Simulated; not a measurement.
# 1T-CrTe2 monolayer in a perpendicular field, part 2 of 2

Aim: how the 1T-CrTe2 monolayer screens a field along its normal, and what the field does to its bands. A positive field points along +c.

Plane-wave DFT, PBE-D3(BJ), built-in PAW (set soft_1); PAW set soft_1.

So far. Step 2 (Relaxing the slab): The lattice constant a goes from 3.690 to 3.627 Å.

## (3) Atoms held, field 0

A sawtooth potential applies the field, turning back in the middle of the vacuum. With the dipole correction the typed value is the field outside the slab. The induced dipole is small, so the SCF threshold is tight.

The cell differs from the one that the last finished run ended in (c 37.355 → 21.350 Å).

input.yaml

```yaml
crystal:
  lattice:
    - [3.6268724153, 0.0, 0.0]
    - [-1.8134362077, 3.140963648, 0.0]
    - [0.0, 0.0, 21.3503155849]
  atoms:
    - { symbol: Te, position: [0.6666666667, 0.3333333333, 0.4215394365], spin: -0.13 }
    - { symbol: Cr, position: [0.0, 0.0, 0.5], spin: 2.61 }
    - { symbol: Te, position: [0.3333333333, 0.6666666667, 0.5784605635], spin: -0.13 }
magnetization:
  spin_polarized: true
kpoints:
  mp_grid: { grid: [18, 18, 1] }
  band_path:
    path: [[0, 0, 0], [0.5, 0, 0], [0.33333333, 0.33333333, 0], [0, 0, 0]]
    npoints: 16
hamiltonian:
  xc: pbe
  dispersion: d3bj
  pseudopotentials: { kind: paw, paw: { folder: soft_1 } }
scf:
  occupations: { method: fermi_dirac, width: 0.02585 }
  convergence: { dr2_threshold: 1.0e-10 }
efield:
  axis: 3
  dipole_correction: true
  ramp_position: 0.97
  ramp_width: 0.06
  amplitude: 0
output:
  dos: { projected: true, e_range: [-6, 5] }
  write_potential: true
  write_density: true
  volumetric_format: npy
  elf: true
```

The run is started by

```
$ dft run input.yaml --threads 2 --pin off --max-ram 3072MiB --backend cpu --events-out ev --progress --plain --runs-dir out
```

Numbers of over 12 decimals in the logs are rounded to 6 here.

Output:

```text
[...]
Crystal: 3 atoms, lattice volume = 243.220 Å³
Basis set: ecut = 420 eV, 4667 PW (Γ)
Bands: 30, of which v1, the nominal top of the filled ones, is band 23 counted from 1 (22 counted from 0)
Symmetry: 6 space group operations
k-points: 37 of 324 (time reversal used)
[...]
Starting moments: Σ|m| = 2.87 μB on 3 of 3 sites
[...]
SCF iter   1: F=—  HF=-17339.786745 eV  |F-HF|=—  |Δ(HF+E_count)|=         —  Δρ=2.01e-2 (↑2.01e-2 ↓1.80e-2)  dr2=3.40e0  dr2_m=7.58e-2  M=2.133 μB ∫|m|=2.705 μB  β_m=1.00  ethr=3.10e-3  p=0.000 e·Å  D=1.08e-13 V/Å  ΔV_dip=-0.00 eV  dr2_dipole=7.99e-10  V_vac-E_F(+/−)=5.10/5.10 eV  ⟨swp⟩=12.1  Hψ=13180  notcnv=0
[...]
efield: sawtooth ramp at fractional position 0.9700 (set: `efield.ramp_position`, or a place that a band, a saddle search or an elastic batch's reference lends), width 0.0600; the density the first Hamiltonian is built on has a dipole p = 0.000 e·Å; the dipole correction subtracts the counter field D = 1.08e-13 V/Å, which shifts the + side's vacuum level by -0.00 eV against the − side's; the planar-averaged density in the ramp window peaks in size at 7.0e-6 e/Å³
[...]
SCF iter   2: F=—  HF=-17339.419562 eV  |F-HF|=—  |Δ(HF+E_count)|=   3.67e-1  Δρ=1.47e-2 (↑5.63e-3 ↓1.47e-2)  dr2=9.68e-1  dr2_m=7.55e-2  M=2.310 μB ∫|m|=2.998 μB  β_m=0.43  ethr=3.10e-3  p=-0.000 e·Å  D=-9.53e-6 V/Å  ΔV_dip=0.00 eV  dr2_dipole=2.16e-9  V_vac-E_F(+/−)=5.01/5.01 eV  ⟨swp⟩=2.6  Hψ=3845  notcnv=0  defer=150
density mixer auto → msr1: a metal under ldos (density of states about μ 1.01 of a free-electron gas's, 32 screened modes)
SCF iter   3: F=—  HF=-17339.413400 eV  |F-HF|=—  |Δ(HF+E_count)|=   6.16e-3  Δρ=7.93e-3 (↑6.67e-3 ↓7.93e-3)  dr2=5.03e-2  dr2_m=1.07e-1  M=2.439 μB ∫|m|=3.225 μB  β_m=0.71  ethr=2.10e-3  p=-0.000 e·Å  D=-7.70e-6 V/Å  ΔV_dip=0.00 eV  dr2_dipole=2.70e-9  V_vac-E_F(+/−)=4.95/4.95 eV  ⟨swp⟩=2.3  Hψ=3046  notcnv=0  defer=150
[...]
SCF iter  12: F=-17339.461713 eV  HF=-17339.461713 eV  |F-HF|=7.28e-12  |Δ(HF+E_count)|=  6.18e-11  Δρ=2.88e-8 (↑2.65e-8 ↓2.88e-8)  dr2=1.55e-12  dr2_m=1.42e-12  M=2.450 μB ∫|m|=3.286 μB  ethr=1.00e-12  p=0.000 e·Å  D=3.50e-9 V/Å  ΔV_dip=-0.00 eV  dr2_dipole=3.83e-15  V_vac-E_F(+/−)=5.02/5.02 eV  ⟨swp⟩=10.7  Hψ=8527  notcnv=0
SCF 1 converged in 12 iterations: F = -17339.461713 eV  dr2 = 1.55e-12
[...]
NSCF: frozen V_eff on 49 k-points
efield: sawtooth ramp at fractional position 0.9700 (kept from the solve that this one continues, or follows in the run), width 0.0600; the density the first Hamiltonian is built on has a dipole p = 0.000 e·Å; the dipole correction subtracts the counter field D = 3.50e-9 V/Å, which shifts the + side's vacuum level by -0.00 eV against the − side's; the planar-averaged density in the ramp window peaks in size at 7.3e-6 e/Å³
SCF converged after 12 iterations
Magnetization: 2.4496 μB (24.2248 up, 21.7752 down)
Absolute magnetization: 3.2898 μB (∫|ρ↑−ρ↓|, with the PAW one-centre terms)
[...]
Per-site moments (μB) at R_I (Å): [(-0.125127, 1.106153), (2.630628, 1.106153), (-0.125127, 1.106153)]
Free energy (F): -17339.461713 eV
[...]
Internal energy: -17339.458456 eV  (E = F + TS)
E sigma→0 (E₀):  -17339.460084 eV
Entropy (-TS):   -0.003257 eV (-1.086 meV/atom)
Fermi energy:    -0.159006 eV
Dipole field:    D = -0.000000 V/Å  (p = -0.000000 e·Å, saw-weighted, corrected)
Work function:   Φ+ = 5.0196 eV   Φ− = 5.0196 eV
Levels:          The Fermi level and band energies are counted from a zero that moves with the ramp; work functions are not
[...]
--- Band table (eV; the first three rows and the last of 74) ---
  k-point 0 ↑: bands = [... 19 lower, -1.4825, -1.2408, -1.2408, -1.1384, 1.5770, 1.5770, 3.0775, 3.0775, ... 3 higher]
  k-point 1 ↑: bands = [... 19 lower, -1.4523, -1.2671, -1.2040, -1.1506, 1.3363, 1.5315, 2.7842, 3.0158, ... 3 higher]
  k-point 2 ↑: bands = [... 19 lower, -1.5367, -1.3375, -1.2149, -1.0393, 0.7952, 1.3927, 2.1742, 2.8693, ... 3 higher]
  k-point 36 ↓: bands = [... 19 lower, -3.0743, -1.8280, -1.8280, 1.9081, 1.9821, 1.9821, 2.5146, 2.5146, ... 3 higher]
```

Wall time 51 s (2 threads of Intel Xeon Platinum 8375C at 2.90GHz (Ice Lake), shared host); peak memory 0.87 GiB.

Numbers from this step:

| Quantity | Value |
| --- | --- |
| energy at zero smearing | -17339.4601 eV |
| total moment | 2.450 μB |
| site moments | -0.1251, 2.631, -0.1251 μB |
| work function, upper face | 5.020 eV |
| dipole along the normal | -9.67e-8 e·Å |

Running mean over a fixed 2.5 Å (it still follows the layers) of the planar mean; the ramp of the sawtooth is left out. The electron's electrostatic potential energy less the Fermi level by z:

z (Å), electron's electrostatic potential energy less the Fermi level (eV) and a bar from the least value:
```
      3.0       5.02 ##############################
      3.5       5.02 ##############################
      4.0       5.02 ##############################
      4.5       5.02 ##############################
      5.0       5.02 ##############################
      5.5       5.00 ##############################
      6.0       4.95 ##############################
      6.5       4.74 #############################
      7.0       3.86 ###########################
      7.5       1.79 #####################
      8.0      -0.36 ###############
      8.5      -2.60 #########
      9.0      -4.36 ####
      9.5      -5.74 
     10.0      -5.82 
     10.5      -5.67 #
     11.0      -5.67 #
     11.5      -5.88 
     12.0      -5.45 #
     12.5      -3.84 ######
     13.0      -1.97 ###########
     13.5       0.30 #################
     14.0       2.45 #######################
     14.5       4.26 ############################
     15.0       4.83 #############################
     15.5       4.97 ##############################
     16.0       5.01 ##############################
     16.5       5.02 ##############################
     17.0       5.02 ##############################
     17.5       5.02 ##############################
     18.0       5.02 ##############################
```

The density of states has structure finer than the step of the table below, so its rows give means over 0.2 eV, whole bins alone (the curve runs from -6 to 1.99 eV). Peaks (eV: height): total -3.99: 4.98, -1.97: 5.67, -1.73: 6.73, -1.04: 5.73, -0.62: 6.23, -0.43: 5.42, -0.29: 6.22; up -3.99: 3.61, -1.97: 4.45, -1.73: 4.37, -1.04: 3.86, -0.62: 5.48, -0.43: 4.89, -0.29: 5.81; down -3.88: 2.26, -1.73: 2.36, -1.62: 2.92, -1.40: 2.61, -0.98: 3.27, -0.82: 2.45, 1.36: 2.31.

The density of states by energy, zero at the Fermi level; means over each step; values in states/eV a cell:

```
energy (eV)  total     up   down
       -5.4      0      0      0
       -5.2  0.266  0.266      0
       -5.0  0.676  0.440  0.236
       -4.8  0.898  0.466  0.431
       -4.6   1.10  0.645  0.453
       -4.4   1.44  0.893  0.544
       -4.2   2.67   1.24   1.43
       -4.0   3.52   2.13   1.39
       -3.8   3.07   1.42   1.65
       -3.6   2.11   1.00   1.11
       -3.4   1.75  0.601   1.15
       -3.2   1.08  0.595  0.480
       -3.0   2.07   1.70  0.375
       -2.8   2.57   1.71  0.868
       -2.6   2.94   1.32   1.62
       -2.4   2.62   1.48   1.14
       -2.2   3.67   2.54   1.13
       -2.0   4.34   2.98   1.37
       -1.8   4.03   2.25   1.78
       -1.6   3.85   1.59   2.25
       -1.4   4.40   2.07   2.33
       -1.2   3.60   1.60   2.00
       -1.0   4.37   2.29   2.08
       -0.8   3.50   2.03   1.47
       -0.6   2.63   1.89  0.735
       -0.4   3.02   2.52  0.498
       -0.2   3.27   2.91  0.364
        0.0   1.69   1.39  0.297
        0.2   1.08  0.840  0.244
        0.4  0.799  0.597  0.202
        0.6  0.625  0.459  0.165
        0.8  0.881  0.355  0.526
        1.0   1.17  0.394  0.772
        1.2   2.06   1.05   1.01
        1.4   2.47   1.03   1.44
        1.6   2.27   1.54  0.729
        1.8   1.76   1.01  0.742
```

Projected DOS per atom over height of the atomic layer and energy from the Fermi level. Layers: Te Cr Te from below.

Ten even steps from '0' (0.00 states/eV) to '9' (2.01 states/eV), each cell a mean:
```
262
272
141
010
111
242
292
464
595
585
676
484
444
333
212
424
626
313
111
000
000
000
```
Columns: height of the atomic layer (Å) from 9 to 12.4; rows upwards: energy from the Fermi level (eV) from -5.96 to 1.96.

Projected DOS per atom, spin up over height of the atomic layer and energy from the Fermi level. Layers: Te Cr Te from below.

Values in states/eV, 22 rows by 3 columns, each cell a mean:
```
0.30 0.42 0.30
0.38 0.49 0.38
0.21 0.26 0.21
0.15 0.09 0.15
0.21 0.21 0.21
0.34 0.78 0.34
0.31 1.79 0.31
0.43 1.17 0.43
0.33 1.42 0.33
0.38 1.05 0.38
0.59 1.10 0.59
0.54 1.39 0.54
0.35 0.64 0.35
0.49 0.68 0.49
0.19 0.23 0.19
0.40 0.29 0.40
0.71 0.36 0.71
0.36 0.23 0.36
0.18 0.15 0.18
0.13 0.11 0.13
0.00 0.00 0.00
0.00 0.00 0.00
```
Columns: height of the atomic layer (Å) from 9 to 12.4; rows upwards: energy from the Fermi level (eV) from -5.96 to 1.96.

Projected DOS per atom, spin down over height of the atomic layer and energy from the Fermi level. Layers: Te Cr Te from below.

Values in states/eV, 22 rows by 3 columns, each cell a mean:
```
0.13 0.85 0.13
0.07 1.08 0.07
0.06 0.70 0.06
0.05 0.26 0.05
0.06 0.08 0.06
0.10 0.09 0.10
0.19 0.09 0.19
0.49 0.15 0.49
0.70 0.59 0.70
0.80 0.63 0.80
0.65 0.41 0.65
0.46 0.28 0.46
0.57 0.26 0.57
0.23 0.10 0.23
0.30 0.12 0.30
0.52 0.18 0.52
0.67 0.17 0.67
0.33 0.13 0.33
0.17 0.09 0.17
0.05 0.03 0.05
0.00 0.00 0.00
0.00 0.00 0.00
```
Columns: height of the atomic layer (Å) from 9 to 12.4; rows upwards: energy from the Fermi level (eV) from -5.96 to 1.96.

Deep bands are left out, so band numbers here count from the lowest band kept and differ from the log's. Electronic bands along the path, in eV, zero at the Fermi level; # counts the bands kept:

```
  point  up #6  up #7  up #8  up #9  down #4  down #5  down #6  down #7
      Γ  -1.08  -0.98   1.74   1.74    -0.98     1.36     1.36     1.39
halfway  -1.20  -0.90  -0.03   0.86    -1.10    -0.92    -0.02     1.07
      M  -1.28  -0.60  -0.48  -0.35    -1.72    -1.40    -0.53     0.72
halfway  -1.88  -0.64  -0.40  -0.32    -2.04    -1.72    -1.66     1.46
      K  -2.09  -0.70  -0.31  -0.31    -2.92    -1.67    -1.67     2.07
halfway  -0.98  -0.93  -0.03   0.27    -1.42    -1.19    -0.74     1.53
      Γ  -1.08  -0.98   1.74   1.74    -0.98     1.36     1.36     1.39
```

Spin density in the ca plane at fractional y = 0.000, with atoms of Cr within 0.2 Å of it.

Ten even steps from '0' (0.0 e/Å³) to '9' (3.2 e/Å³), each cell a mean:
```
00000000000000000000000375100000000000000000
00000000000000000000000011000000000000000000
00000000000000000000000000000000000000000000
00000000000000000000000000000000000000000000
00000000000000000000000000000000000000000000
00000000000000000000000000000000000000000000
00000000000000000000000000000000000000000000
00000000000000000000000132000000000000000000
00000000000000000000001497200000000000000000
```
Columns run along c (16.0 Å, from fractional 0.09 to 0.84 of the cell), rows up along a (3.6 Å). Atoms in or near the plane, at fractional coordinates: Cr at (0.50, 0.00).

ELF in the ca plane at fractional y = 0.000, with atoms of Cr within 0.2 Å of it. It is the smooth field of the valence electrons, not physical close to the nuclei.

Values, 5 rows by 16 columns, each cell a mean:
```
0.00 0.00 0.00 0.00 0.00 0.03 0.15 0.28 0.42 0.42 0.28 0.15 0.03 0.00 0.00 0.00
0.00 0.00 0.00 0.00 0.02 0.22 0.55 0.56 0.31 0.31 0.56 0.55 0.22 0.02 0.00 0.00
0.00 0.00 0.00 0.00 0.04 0.38 0.67 0.54 0.41 0.41 0.54 0.67 0.38 0.04 0.00 0.00
0.00 0.00 0.00 0.00 0.01 0.15 0.45 0.53 0.28 0.28 0.53 0.45 0.15 0.01 0.00 0.00
0.00 0.00 0.00 0.00 0.00 0.01 0.09 0.20 0.51 0.51 0.20 0.09 0.01 0.00 0.00 0.00
```
Columns run along c (16.0 Å, from fractional 0.09 to 0.84 of the cell), rows up along a (3.6 Å). Atoms in or near the plane, at fractional coordinates: Cr at (0.50, 0.00).

ELF of down spins in the ca plane at fractional y = 0.000, with atoms of Cr within 0.2 Å of it. It is the smooth field of the valence electrons, not physical close to the nuclei.

Ten even steps from '0' (0.00) to '9' (0.90), each cell a mean:
```
00000000000000000011211798401210000000000000
00000000000000001234542343235543210000000000
00000000000000124566675201367666531000000000
00000000000000246776667423676667753100000000
00000000000001257776567533666667763100000000
00000000000000135776676312576667642100000000
00000000000000012456663111256654320000000000
00000000000000000123321576313321100000000000
00000000000000000001101799401110000000000000
```
Columns run along c (16.0 Å, from fractional 0.09 to 0.84 of the cell), rows up along a (3.6 Å). Atoms in or near the plane, at fractional coordinates: Cr at (0.50, 0.00).

The work function of the upper face is 5.02 eV.

## (4) Atoms held, field 0.1 V/Å

input.yaml, as its differences from that of step 3:

```diff
@@ -26,7 +26,6 @@
   dipole_correction: true
-  ramp_position: 0.97
-  ramp_width: 0.06
-  amplitude: 0
+  ramp_position: 0.9297
+  ramp_width: 0.1405
+  amplitude: 0.1
 output:
-  dos: { projected: true, e_range: [-6, 5] }
   write_potential: true
@@ -34,2 +33 @@
   volumetric_format: npy
-  elf: true
```

Output:

```text
[...]
Crystal: 3 atoms, lattice volume = 243.220 Å³
Basis set: ecut = 420 eV, 4667 PW (Γ)
Bands: 30, of which v1, the nominal top of the filled ones, is band 23 counted from 1 (22 counted from 0)
Symmetry: 6 space group operations
k-points: 37 of 324 (time reversal used)
[...]
Starting moments: Σ|m| = 2.87 μB on 3 of 3 sites
[...]
k-point 1 ↑: bands = [... 19 lower, -1.4531, -1.2676, -1.2051, -1.1502, 1.3358, 1.5310, 2.7837, 3.0153, ... 3 higher]
  k-point 2 ↑: bands = [... 19 lower, -1.5373, -1.3380, -1.2157, -1.0394, 0.7946, 1.3921, 2.1737, 2.8688, ... 3 higher]
  k-point 36 ↓: bands = [... 19 lower, -3.0748, -1.8384, -1.8185, 1.9075, 1.9798, 1.9833, 2.5135, 2.5146, ... 3 higher]
[key lines of the parts left out:]
SCF converged after 12 iterations
Magnetization: 2.4496 μB (24.2248 up, 21.7752 down)
Free energy (F): -17339.463624 eV
Fermi energy:    -0.159526 eV
Dipole field:    D = 0.028440 V/Å  (p = 0.038227 e·Å, saw-weighted, corrected)
```

It took 52 s on 2 threads; peak memory 0.87 GiB.

The dipole is 0.0382 e·Å.

## (5) Atoms held, field -0.1 V/Å

input.yaml, as its differences from that of step 4:

```diff
@@ -28,3 +28,3 @@
   ramp_width: 0.1405
-  amplitude: 0.1
+  amplitude: -0.1
 output:
```

Output:

```text
[...]
Crystal: 3 atoms, lattice volume = 243.220 Å³
Basis set: ecut = 420 eV, 4667 PW (Γ)
Bands: 30, of which v1, the nominal top of the filled ones, is band 23 counted from 1 (22 counted from 0)
Symmetry: 6 space group operations
k-points: 37 of 324 (time reversal used)
[...]
Starting moments: Σ|m| = 2.87 μB on 3 of 3 sites
[...]
k-point 1 ↑: bands = [... 19 lower, -1.4532, -1.2677, -1.2053, -1.1504, 1.3356, 1.5308, 2.7835, 3.0152, ... 3 higher]
  k-point 2 ↑: bands = [... 19 lower, -1.5375, -1.3382, -1.2159, -1.0395, 0.7945, 1.3920, 2.1735, 2.8686, ... 3 higher]
  k-point 36 ↓: bands = [... 19 lower, -3.0749, -1.8385, -1.8186, 1.9074, 1.9796, 1.9832, 2.5134, 2.5145, ... 3 higher]
[key lines of the parts left out:]
SCF converged after 12 iterations
Magnetization: 2.4496 μB (24.2248 up, 21.7752 down)
Free energy (F): -17339.463624 eV
Fermi energy:    -0.159678 eV
Dipole field:    D = -0.028440 V/Å  (p = -0.038227 e·Å, saw-weighted, corrected)
```

Run time: 50 s. Hardware: 2 threads; peak memory 0.88 GiB.

The dipole is -0.0382 e·Å.

## (6) Response, atoms held

This step: plane-wave DFT, PBE-D3(BJ), built-in PAW (set soft_1); response to a field along the normal, atoms held; PAW set soft_1.

The dipoles give the slope, and the difference of two potentials shows where the field is screened.

This step gave:

```
equivalent conductor thickness p/(ε₀AE) : 6.072 Å
distance between the outer atoms        : 3.350 Å
```

Dipole of the cell against applied field:

```
applied field (V/Å)  dipole of the cell (e·Å)
            -0.1000                   -0.0382
             0.0000                   -9.7e-8
             0.1000                    0.0382
```

The total moment stays at 2.45 μB for applied field from -0.1 to 0.1 V/Å.

Local field over the applied field, running mean. From the potentials at -0.1 and 0.1 V/Å; running mean over 2.5 Å. Local field over applied field against z:

```
z (Å)  local field over applied field
  4.5                           0.997
  5.0                           0.991
  5.5                           0.975
  6.0                           0.936
  6.5                           0.854
  7.0                           0.714
  7.5                           0.544
  8.0                           0.369
  8.5                           0.209
  9.0                          0.0939
  9.5                          0.0467
 10.0                          0.0321
 10.5                          0.0217
 11.0                          0.0238
 11.5                          0.0360
 12.0                          0.0548
 12.5                           0.121
 13.0                           0.254
 13.5                           0.421
 14.0                           0.596
 14.5                           0.761
 15.0                           0.884
 15.5                           0.951
 16.0                           0.981
 16.5                           0.993
 17.0                           0.998
```

Electrons, planar mean, per unit field. Table of induced electron density by z:

```
z (Å)  induced electron density (e/Å³ per V/Å)
  4.5                                   1.4e-5
  5.0                                   4.2e-5
  5.5                                   1.2e-4
  6.0                                   3.2e-4
  6.5                                   7.9e-4
  7.0                                  0.00179
  7.5                                  0.00317
  8.0                                  0.00307
  8.5                                   8.7e-4
  9.0                                   6.6e-4
  9.5                                   4.1e-4
 10.0                                  -5.8e-4
 10.5                                  -3.2e-4
 11.0                                   6.7e-4
 11.5                                   1.4e-4
 12.0                                  -3.9e-4
 12.5                                  -7.4e-4
 13.0                                 -0.00135
 13.5                                 -0.00344
 14.0                                 -0.00278
 14.5                                 -0.00142
 15.0                                  -6.1e-4
 15.5                                  -2.4e-4
 16.0                                  -8.7e-5
 16.5                                  -3.0e-5
 17.0                                  -1.0e-5
```

By hand: between -0.1 and 0.1 V/Å the dipole changes by 0.07645 e·Å, a slope of 0.3823 e·Å²/V. A perfect conductor of thickness t has p = ε₀AEt, so t = 180.95 × 0.3823 / 11.392 = 6.07 Å (e/ε₀ = 180.95 V·Å, A in Å²).

The induced dipole is that of a conductor 6.07 Å thick.

## (7) Summary of results

- gap without field: none
- work function, upper face: 5.02 eV
- equivalent conductor thickness, atoms held: 6.07 Å

In words: The induced dipole equals that of a perfect conductor 6.07 Å thick, while the outer atoms lie 3.35 Å apart. There is no gap over 0.03 eV, with or without the field. For an open d or f shell that can be the fault of a semilocal functional without a Hubbard term. The magnetic order is the one reached from the typed start; other orders were not compared. Spin-orbit coupling is left out, which matters for the bands of elements this heavy.

[Logs are printed without paths, hosts, clocks, repeated set-up lines and the standing remarks that a program may print on its own settings, such as how far it seeks lower states.]

[Hosts, paths, dates, database ids (printed as entryN), source tags and the programs' standing remarks are cut or masked in the printed files.]

[Maps of the electrostatic potential energy from the program leave out the sawtooth potential of an applied field or a dipole correction, so their vacuum need not be flat; planar profiles and work functions include it.]
